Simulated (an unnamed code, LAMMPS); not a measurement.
# Amorphous polythiophene (as short chains C26S6H18) at 400 K (200 atoms): cheaper and dearer calculations compared, part 2 of 2

One fixed geometry of amorphous polythiophene (as short chains C26S6H18) at 400 K (200 atoms) is solved on a ladder of settings. A setting counts as converged where the r.m.s. difference of forces stays under 1 % of the r.m.s. force.

unnamed code; Kohn-Sham DFT, PBE+D4, PAW (set soft_2), plane waves.

The cell: 104 C, 24 S and 72 H. The network of contacts between molecules at the start is that of the classical potential that made the cell. The density was typed from a rule of thumb and may lie off the real one at this temperature. Sampling is at Γ alone, for a cell whose shortest periodic width is 14 Å.

So far. Step 10 (A run with a doubtful setting): The fault in the input: levels asked of a truncated density matrix (support_functions.accuracy = "low" and support_functions.density_matrix.truncated = {}). The fix is to ask for no levels or populations, or keep the full density matrix. Step 11 (Another setting: basis.ecutrho_ratio = 12 and …): Forces differ from the reference by 0.01 meV/Å r.m.s., 9.0e-4 % of their size, well within a tolerance of 1 %.

### 13. The reference in detail

The comparisons rest on this run, so its electronic structure is set out here.

Neighbours are counted within 1.85 Å (C-C), 1.34 Å (C-H), 2.17 Å (C-S).

Length of the force by element and coordination:

```csv
element,coordination,atoms,mean length of the force (eV/Å),spread,least,most
C,all,104,2.03,0.911,0.437,4.66
C,3,96,2.02,0.910,0.437,4.66
C,4,8,2.13,0.912,1.17,4.12
H,all,72,1.06,0.745,0.164,4.99
S,all,24,1.44,0.554,0.400,2.87
```

Löwdin charges by element and coordination (they lack the spilled electrons, 0.040 e an atom on average):

```csv
element,coordination,atoms,mean charge (e),spread,least,most
C,all,104,-0.155,0.0915,-0.466,-0.0498
C,3,96,-0.13,0.0341,-0.190,-0.0498
C,4,8,-0.451,0.0071,-0.466,-0.443
H,all,72,0.203,0.014,0.168,0.241
S,all,24,0.397,0.0376,0.320,0.469
```

States in the cell by windows of 1 eV, zero at the Fermi level; the larger projections on atomic orbitals stand beside the total:

```csv
from (eV),to (eV),total,C p,S p,H s,C s,S s
-18,-17,25.9,5.7,1.2,0.8,12.8,5.1
-17,-16,0.1,0.0,0.0,0.0,0.0,0.0
-16,-15,18.0,3.9,1.2,1.1,11.4,0.1
-15,-14,36.6,10.9,0.8,2.8,15.8,5.9
-14,-13,38.6,11.6,0.4,2.9,14.2,9.1
-13,-12,13.9,5.2,0.3,1.4,5.9,0.9
-12,-11,9.8,4.4,0.2,0.9,3.7,0.5
-11,-10,27.5,14.6,1.3,2.8,7.2,1.1
-10,-9,25.3,12.7,2.9,3.3,4.8,1.1
-9,-8,50.5,26.8,5.6,7.2,5.6,4.4
-8,-7,20.6,12.6,2.6,2.7,2.0,0.3
-7,-6,56.0,38.4,4.6,9.3,1.7,0.9
-6,-5,81.9,58.3,9.4,10.1,1.6,1.6
-5,-4,81.5,47.9,21.9,8.5,0.8,1.6
-4,-3,30.7,12.2,14.0,1.9,0.5,1.7
-3,-2,32.8,21.6,10.4,0.3,0.1,0.0
-2,-1,43.0,25.3,16.9,0.4,0.1,0.1
-1,0,15.2,13.8,0.9,0.3,0.1,0.0
0,1,2.2,2.1,0.1,0.0,0.0,0.0
1,2,12.2,8.8,2.6,0.2,0.1,0.0
2,3,23.1,13.9,5.3,0.7,1.1,0.1
3,4,51.7,24.0,10.7,3.7,3.7,0.4
4,5,63.1,25.6,7.8,6.6,4.8,1.1
```

The curve was stored every 0.10 eV, coarse against its broadening of 0.08 eV, so these counts are rough.

With fixed occupations the program's Fermi level is the highest filled level; weight inside the gap is the broadening of levels at its edges.

Between -19 and -18 eV lie 22 more states.

The levels nearest the highest filled one (over half full), pooled over k-points and spins:

```csv
level less the highest filled one (eV),occupation
-0.477,2
-0.438,2
-0.248,2
-0.134,2
-0.0937,2
0,2
1.27,0
1.46,0
1.53,0
1.61,0
1.82,0
1.89,0
```

ELF in the ac plane at fractional y = 0.221, with atoms of H and C and S within 0.2 Å of it. It is the smooth field of the valence electrons, not physical close to the nuclei.

Ten even steps from '0' (0.00 × 1e-1) to '9' (9.95 × 1e-1), each cell a mean:
```
899960000000000000012333456568736964885
467510000222000244455664356327866865764
000000002566411576785245214666522455431
000000135654664785586466201343100000000
000000589852685687545665100000000000000
000000589975677675311111000001234432000
111000145532233321000000000234456664100
333100000000000000000121003775335787533
321000000000134432001343004896102665665
100000000111246763001333101562001467763
000000001110026865444431000000256667641
000000012333346415876653100001899976531
000000002477558866655676531000699964210
000000000366116752112567642000023210000
000001000268888740017999620000000000000
000000000047887510028999510000000000000
000000000000111000002563000133000145530
002310000134300012100000002687200489972
002310001478730001100000002564100499983
000000267665652111110000000000000157741
000001799972464211100000000000000000000
210000699975542110000000000000010000122
665200035422110000000011100002454212466
899940000000000000000123333446767756875
```
Columns run along a (13.9 Å), rows up along c (13.9 Å). Atoms in or near the plane, at fractional coordinates: H at (0.83, 0.51), C at (0.42, 0.51), S at (0.33, 0.43), H at (0.56, 0.37), C at (0.29, 0.15), H at (0.22, 0.13), H at (0.92, 0.24), C at (0.71, 0.94), C at (0.54, 0.88), C at (0.29, 0.82), H at (0.04, 0.99).

Electrostatic potential energy in the ac plane at fractional y = 0.221, with atoms of H and C and S within 0.2 Å of it. With pseudopotentials it is smooth inside the atoms' cores, unlike the true potential.

Ten even steps from '0' (-39 eV) to '9' (7 eV), each cell a mean:
```
644899999999999999999999886335200300233
999999999999999999987677774002656732588
999999999998999864550016887557999999999
999999999731376630252137999999999999999
999999998500141156788899999999999999999
999999998876776589999999999999999999999
999999999999999999999999999999998778999
999999999999999999999999999999998655789
999999999999999999999999999889998710279
999999999999999889999999999999999854689
999999999999998535788999999999998768999
999999999998886000566899999999962578999
999999999984213435777899999999987899999
999999999860110689999878999999999999999
999999999974224899998558999999999999999
999999999999889999998658999999999999999
999999999999999999999999999999999999999
999999999999999999999999999999999986689
999999999988899999999999999999999984489
999999999842379999999999999999999999999
999999972310058999999999999999999999999
999999986775689999999999999999999999999
899999999999999999999999999999999999988
567999999999999999999999999998634777621
```
Columns run along a (13.9 Å; values clipped at the 3rd and 97th percentile), rows up along c (13.9 Å). Atoms in or near the plane, at fractional coordinates: H at (0.83, 0.51), C at (0.42, 0.51), S at (0.33, 0.43), H at (0.56, 0.37), C at (0.29, 0.15), H at (0.22, 0.13), H at (0.92, 0.24), C at (0.71, 0.94), C at (0.54, 0.88), C at (0.29, 0.82), H at (0.04, 0.99).

Mean Löwdin charges: C -0.15, H +0.20, S +0.40 e (they miss 1.3 % of the electrons, so they add up to more than the cell's charge). The largest share in the top eV of filled states is C p (93 % of the projected weight), and in the lowest eV of empty states C p (75 % of the projected weight).

### 14. Structure statistics

Bonds and neighbours are counted at the geometry of the runs.

Density 1.28 g/cm³, 13.54 Å³ an atom.

Pair distribution functions g(r), in bins of 0.2 Å:

```csv
r (Å),total,C-C,C-H,C-S,H-H,H-S,S-S
0.90,0.06,0.00,0.15,0.00,0.00,0.00,0.00
1.10,3.22,0.00,8.63,0.00,0.00,0.00,0.00
1.30,1.26,4.68,0.00,0.00,0.00,0.00,0.00
1.50,1.45,5.37,0.00,0.00,0.00,0.00,0.00
1.70,1.09,0.00,0.00,6.79,1.88,0.00,0.00
1.90,0.19,0.00,0.04,0.13,1.22,0.00,0.00
2.10,0.87,0.00,2.24,0.00,0.29,0.00,0.00
2.30,1.02,1.65,1.39,0.00,0.39,0.00,0.00
2.50,1.11,2.28,0.02,2.22,1.51,0.19,0.00
2.70,0.87,0.09,0.44,3.17,1.89,0.49,0.00
2.90,0.72,0.00,1.11,0.48,1.15,1.12,0.00
3.10,0.68,0.14,0.86,0.31,0.84,1.93,0.37
3.30,0.79,0.13,1.18,0.44,0.88,1.25,2.68
3.50,0.76,0.24,0.87,0.35,0.88,2.25,0.91
3.70,0.98,1.29,0.72,0.63,0.82,2.07,0.28
3.90,1.02,1.45,0.88,0.99,0.85,0.58,0.50
4.10,0.99,0.80,1.18,1.01,0.77,1.03,1.32
4.30,1.01,0.99,1.05,1.01,0.83,1.08,1.60
4.50,1.04,0.92,1.29,0.83,0.99,0.68,1.12
4.70,1.15,1.10,1.18,0.98,1.14,1.44,0.84
4.90,1.19,1.32,1.14,1.44,1.10,0.78,0.94
5.10,1.14,1.18,1.03,1.73,1.08,0.86,0.30
5.30,1.02,1.00,1.11,0.88,0.84,1.06,1.06
5.50,0.95,0.86,1.08,0.81,0.90,0.97,0.61
5.70,0.89,0.90,0.94,0.90,0.87,0.71,0.93
5.90,1.06,1.23,0.95,0.97,0.92,1.26,1.07
6.10,1.00,1.07,0.90,1.10,0.90,1.19,1.30
6.30,0.95,1.13,0.88,0.84,0.92,0.94,0.77
```

Bonds by pair of elements; cutoffs follow the first minimum of g(r), held within bounds set by covalent radii, and pairs that aren't listed don't count as bonded:

```csv
pair A-B,cutoff (Å),bonds,mean length (Å),spread (Å),shortest (Å),B about A,A about B
C-C,1.85,100,1.41,0.038,1.32,1.92,1.92
C-H,1.34,72,1.09,0.034,0.981,0.692,1
C-S,2.17,48,1.73,0.036,1.67,0.462,2
```

How many atoms have how many bonded neighbours:

```csv
element,mean,1,2,3,4
C,3.08,0,0,96,8
H,1,72,0,0,0
S,2,0,24,0,0
```

Rings of the network by King's shortest-path rule, up to 12 atoms, one path for each pair of neighbours; H, halogens, alkali and alkaline-earth atoms are left out, and the last column divides by all other atoms, bonded or not:

```csv
ring size (atoms),rings,per network atom
5,24,0.188
```

For some of the pairs, g(r) has its first main peak near 1.4 Å (C-C), 1.1 Å (C-H), 1.7 Å (C-S), 1.8 Å (H-H) and 3.4 Å (S-S). Counting bonds as in the table, 92 % of C atoms have 3, all H atoms have 1 and all S atoms have 2 bonded neighbours. All rings counted have 5 atoms.

The surroundings of H42, which bears the longest force, nearest first, numbered as they follow in the input and with coordinates relative to it.

```csv
atom,x,y,z,distance (Å),bonds,Löwdin charge (e),Fx,Fy,Fz (eV/Å)
H42,0.00,0.00,0.00,0.00,1,0.24,-3.33,-2.58,-2.66
C18,0.66,0.54,0.49,0.98,3,-0.17,3.00,1.43,3.27
C17,1.04,0.17,1.79,2.08,3,-0.14,-1.06,0.52,-1.27
C19,1.36,1.63,0.00,2.12,3,-0.14,-1.76,-1.30,-1.42
H43,1.12,1.97,-0.97,2.47,1,0.21,0.19,0.62,-1.09
H41,-1.54,-0.72,1.86,2.52,1,0.20,0.13,-0.52,0.63
C15,0.45,-0.86,2.58,2.76,3,-0.09,0.66,-0.57,0.26
C14,-0.85,-1.29,2.52,2.95,3,-0.13,-0.44,0.66,-0.57
C20,2.28,2.12,0.84,3.22,3,-0.10,1.73,1.71,1.16
H88,-1.93,2.14,-1.55,3.27,1,0.20,0.65,0.40,-0.52
C58,-2.65,1.80,-0.84,3.31,3,-0.18,-1.91,-1.81,1.21
```

The column of bonds counts only the pairs C-C within 1.85 Å, C-H within 1.34 Å, C-S within 2.17 Å; other neighbours, such as metal atoms beside each other in a compound, aren't counted, and periodic images can show an atom twice.

### 15. What came out

```json
{
  "free energy per atom": "-244.4274 eV/atom",
  "pressure": "1.368 GPa",
  "r.m.s. force component": "1.075 eV/Å",
  "gap (highest filled to lowest empty level)": "1.267 eV",
  "wall time of the 8 DFT runs": "6.7 min"
}
```

**Reading.** No finished run tests a higher cutoff or a denser k-mesh on its own, so convergence there is open. Of the numerical variants, basis.ecutrho_ratio = 12 and scf.convergence.dr2_threshold = 1e-09 (9.0e-4 %), support functions high (0.38 %) and support functions low (0.39 %) stay within 1 % of the reference; cutoff 250 eV (23 %) lies over 1 %. Among the changes of functional, dispersion, potentials or spin set against this reference, functional r2SCAN+D4 (500 eV) moves the forces most, by 114 meV/Å r.m.s. (11 %). At 200 atoms the fastest of the runs at a preset level, support functions low, takes roughly 3.0 times the time of plane waves (whose run also made extra analyses, so the like-for-like ratio is larger), in 12 SCF cycles against 11. Differences between support functions and plane waves include what basis error the plane-wave run still has.

Between filled and empty levels lie 1.27 eV (at Γ alone); a semilocal functional tends to put such gaps too low. It is the spacing of short capped chains, not of the long polymer. In a disordered cell it changes from sample to sample, and tail or defect levels can set it. Counting bonds as in the table, 92 % of C atoms have 3, all H atoms have 1 and all S atoms have 2 bonded neighbours.

**Limits.** The force components of 1.1 eV/Å r.m.s. reflect the temperature of the frame as well as the gap between the generating potential and DFT, above all in bond lengths inside molecules. The pressure of a single frame lacks the kinetic term.

Wall times in the study that this comes from, which may hold more runs than are used here (H9C13S3, 200 atoms), on shared hosts:

| program | run | level | k-mesh | cutoff | hardware | runs | wall time |
| --- | --- | --- | --- | --- | --- | --- | --- |
| unnamed code | SCF and DOS | PBE+D4 | 1×1×1 | 420 eV | 8 threads of Intel Xeon Platinum 8488C (Sapphire Rapids) | 2 | 21 to 30 s each |
| unnamed code | SCF and DOS | r2SCAN+D4 | 1×1×1 | 500 eV | 8 threads of Intel Xeon Platinum 8488C (Sapphire Rapids) | 1 | 47 s |
| unnamed code | SCF and DOS | PBE+D4, low-accuracy support functions | 1×1×1 | 420 eV | 8 threads of Intel Xeon Platinum 8488C (Sapphire Rapids) | 1 | 62 s |
| unnamed code | SCF and DOS | revPBE+D4 | 1×1×1 | 420 eV | 8 threads of Intel Xeon Platinum 8488C (Sapphire Rapids) | 1 | 20 s |
| unnamed code | SCF and DOS | PBE+D4, high-accuracy support functions | 1×1×1 | 420 eV | 8 threads of Intel Xeon Platinum 8488C (Sapphire Rapids) | 1 | 3.2 min |
| unnamed code | SCF and DOS | PBE+D3(BJ) | 1×1×1 | 420 eV | 8 threads of Intel Xeon Platinum 8488C (Sapphire Rapids) | 1 | 19 s |
| unnamed code | SCF and DOS (altered settings) | PBE+D4 | 1×1×1 | 250 eV | 8 threads of Intel Xeon Platinum 8488C (Sapphire Rapids) | 1 | 11 s |

[Logs are printed without paths, hosts, clocks, repeated set-up lines and the standing remarks that a program may print on its own settings, such as how far it seeks lower states.]

[Hosts, paths, dates, database ids (printed as entryN), source tags and the programs' standing remarks are cut or masked in the printed files.]
